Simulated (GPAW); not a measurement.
# Screening of a field by 1T-CdCl2 monolayer, part 2 of 2

Wanted: the out-of-plane polarisability of 1T-CdCl2 monolayer.

GPAW 26.7.0; GPAW, PAW setups; layer in a repeated cell with vacuum, relaxation of atoms and in-plane cell (the session's first sound run).

So far. Step 8 (In a field): The dipole is now 0.0287 e Å, against -1.6e-4 in the run without a field. Step 9 (Field on): The dipole is now 0.0573 e Å, against -1.6e-4 in the run without a field.

### 10. Field on

Level of this step: GPAW, PAW setups; slab in vacuum (GPAW).

File run.py:

```python
import json
import numpy as np
from ase import Atoms
from gpaw import GPAW, PW
from gpaw.external import ConstantElectricField

slab = Atoms(
    ['Cl', 'Cd', 'Cl'],
    positions=[
        [1.94569, 1.12334, 7.00000],
        [-0.00000, -0.00000, 8.44155],
        [-0.00000, 2.24669, 9.88309]],
    cell=[[3.89137, 0.0, 0.0], [-1.94569, 3.37003, 0.0], [0.0, 0.0, 16.8831]],
    pbc=[True, True, False])

slab.calc = GPAW(mode=PW(400), xc='PBE', kpts={'size': (9, 9, 1), 'gamma': True},
                 occupations={'name': 'fermi-dirac', 'width': 0.05}, nbands='160%',
                 convergence={'density': 1e-05}, maxiter=200,
                 poissonsolver={'dipolelayer': 'xy'},
                 external=ConstantElectricField(0.3, [0, 0, 1]),
                 symmetry={'tolerance': 1e-3}, txt='slab.txt')
result = {}
energy = slab.get_potential_energy()
fermi = slab.calc.get_fermi_level()
v = slab.calc.get_electrostatic_potential().mean((0, 1)) - fermi
n = slab.calc.get_pseudo_density().mean((0, 1))
L = slab.cell[2, 2]
z = np.arange(len(v)) * L / len(v)
low, high = slab.positions[:, 2].min(), slab.positions[:, 2].max()
below, above = np.interp([low - 4.8, high + 4.8], z, v)
slopes = [np.interp(x, z, np.gradient(v, z)) for x in (low - 4.8, high + 4.8)]
eps = np.array([[slab.calc.get_eigenvalues(k, s) for k in range(len(slab.calc.get_ibz_k_points()))]
                for s in range(slab.calc.get_number_of_spins())]) - fermi
top, bottom = eps[eps < 0].max(), eps[eps > 0].min()
dipole = slab.get_dipole_moment()[2]
print(f'energy {energy:.4f} eV, Fermi level {fermi:.4f} eV, dipole {dipole:.5f} e A')
print(f'potential 4.8 A off the faces, from the Fermi level: lower {below:.4f} eV, upper {above:.4f} eV')
print(f'slope of the potential there: lower {slopes[0]:.5f}, upper {slopes[1]:.5f} eV/A')
print(f'nearest levels on the mesh: {top:.4f} and {bottom:.4f} eV')
print('magnetic moment', round(slab.get_magnetic_moment(), 3))
result.update(energy=energy, fermi=fermi, dipole=dipole, below=below, above=above, slopes=slopes, edges=[top, bottom],
              z=z.tolist(), v=v.tolist(), n=n.tolist(), positions=slab.positions.tolist(),
              forces=slab.get_forces(apply_constraint=False).tolist(), moments=slab.get_magnetic_moments().tolist())
json.dump(result, open('result.json', 'w'))
```

The run is started by

```
$ OMP_NUM_THREADS=1 OPENBLAS_NUM_THREADS=1 python run.py
```

What it wrote:

```text
energy -7.7027 eV, Fermi level -2.7337 eV, dipole 0.08602 e A
potential 4.8 A off the faces, from the Fermi level: lower 6.4495 eV, upper 5.2622 eV
slope of the potential there: lower -0.00006, upper 0.00003 eV/A
nearest levels on the mesh: -2.1594 and 1.7229 eV
magnetic moment 0.0
```

Elapsed: 19 s, on 1 thread of AMD EPYC 9B45 (Zen 5), shared host; peak memory 0.26 GiB.

Electrostatic potential energy of an electron (without an applied field's), less the Fermi level, planar mean against z:

| z (Å) | electrostatic potential energy of an electron (without an applied field's), less the Fermi level, planar mean (eV) |
| --- | --- |
| 0.0 | 5.86 |
| 0.5 | 6.45 |
| 1.0 | 6.45 |
| 1.5 | 6.45 |
| 2.0 | 6.45 |
| 2.5 | 6.45 |
| 3.0 | 6.45 |
| 3.5 | 6.45 |
| 4.0 | 6.45 |
| 4.5 | 6.44 |
| 5.0 | 6.40 |
| 5.5 | 6.20 |
| 6.0 | 5.16 |
| 6.5 | -0.0892 |
| 7.0 | -10.6 |
| 7.5 | -3.46 |
| 8.0 | -5.85 |
| 8.5 | -11.2 |
| 9.0 | -4.42 |
| 9.5 | -5.58 |
| 10.0 | -10.1 |
| 10.5 | 0.932 |
| 11.0 | 4.47 |
| 11.5 | 5.12 |
| 12.0 | 5.24 |
| 12.5 | 5.26 |
| 13.0 | 5.26 |
| 13.5 | 5.26 |
| 14.0 | 5.26 |
| 14.5 | 5.26 |
| 15.0 | 5.26 |
| 15.5 | 5.26 |
| 16.0 | 5.26 |
| 16.5 | 5.30 |

The dipole is now 0.0860 e Å, against -1.6e-4 in the run without a field.

### 11. The series

The members are put on one axis.

This step: induced dipole against applied field (GPAW 26.7.0).

Table of dipole along the normal by field:

| field (V/Å) | dipole along the normal (e·Å) |
| --- | --- |
| -0.200 | -0.0573 |
| -0.100 | -0.0287 |
| -0.050 | -0.0143 |
| 0.000 | -1.6e-4 |
| 0.050 | 0.0143 |
| 0.100 | 0.0287 |
| 0.200 | 0.0573 |
| 0.300 | 0.0860 |

### 12. A changed run

One more run, with changed settings.

This step: GPAW, PAW setups; slab in vacuum (GPAW 26.7.0).

run.py, as its differences from that of step 10:

```diff
@@ -4,3 +4,2 @@
 from gpaw import GPAW, PW
-from gpaw.external import ConstantElectricField
 
@@ -15,7 +14,6 @@
 
-slab.calc = GPAW(mode=PW(400), xc='PBE', kpts={'size': (9, 9, 1), 'gamma': True},
+slab.calc = GPAW(mode=PW(400), xc='PBE', kpts={'size': (1, 1, 1), 'gamma': True},
                  occupations={'name': 'fermi-dirac', 'width': 0.05}, nbands='160%',
-                 convergence={'density': 1e-05}, maxiter=200,
+                 convergence={'density': 1e-05}, maxiter=50,
                  poissonsolver={'dipolelayer': 'xy'},
-                 external=ConstantElectricField(0.3, [0, 0, 1]),
                  symmetry={'tolerance': 1e-3}, txt='slab.txt')
```

What it wrote:

```text
energy -2.6267 eV, Fermi level -2.6700 eV, dipole -0.00016 e A
potential 4.8 A off the faces, from the Fermi level: lower 5.8792 eV, upper 5.8802 eV
slope of the potential there: lower -0.00006, upper 0.00006 eV/A
nearest levels on the mesh: -1.6890 and 1.6686 eV
magnetic moment 0.0
```

Elapsed: 2.7 s, on 1 thread; peak memory 0.16 GiB.

The run finished. A setting was moved off its sound value on purpose, so it serves as a test and not as the result.

The fault put into the input: one k-point (kpts = [1, 1]).

The two runs compared:

| quantity | this run | sound run | difference |
| --- | --- | --- | --- |
| upper work function (eV) | 5.8802 | 5.7915 | 0.0888 |
| lower work function (eV) | 5.8792 | 5.7904 | 0.0888 |
| upper ionisation energy (eV) | 7.5692 | 8.0233 | -0.454 |

The two runs differ clearly in the upper ionisation energy: 7.57 eV against 8.02 eV.

### 13. What came out

```json
{
 "work function, both faces (Fermi level placed in the gap by the smearing)": "5.79 eV",
 "ionisation energy from the upper face (highest filled level on the mesh)": "8.02 eV",
 "electron affinity from the upper face (lowest empty Kohn-Sham level on the mesh)": "4.12 eV",
 "dipole along the normal": "-1.6e-4 e Å, near the numerical noise",
 "induced dipole per field": "0.287 e Å per V/Å",
 "out-of-plane polarisability per area, α/(ε0 A)": "3.96 Å"
}
```

What this shows: The field induces 0.287 e Å per V/Å, a polarisable thickness α/(ε0 A) of 3.96 Å beside 2.88 Å between the outermost nuclei. A perfect conductor would give the distance between its two image planes; a dielectric of thickness t gives t(1 - 1/ε). The levels nearest the Fermi level on the mesh lie 3.90 eV apart, so the slab is gapped there: the smearing puts the Fermi level inside the gap, and from either face the ionisation energy is the work function plus 2.2 eV. Both are Kohn-Sham levels on the mesh, and semilocal gaps are too small, so the affinity tends to come out too large and the ionisation energy too small. The induced dipole is linear in the field over this range. The layer's cell and atoms come from the relaxation; spin-orbit coupling and temperature are left out.

[Logs are printed without paths, hosts, clocks, repeated set-up lines and the standing remarks that a program may print on its own settings, such as how far it seeks lower states.]

[Hosts, paths, dates, database ids (printed as entryN), source tags and the programs' standing remarks are cut or masked in the printed files.]
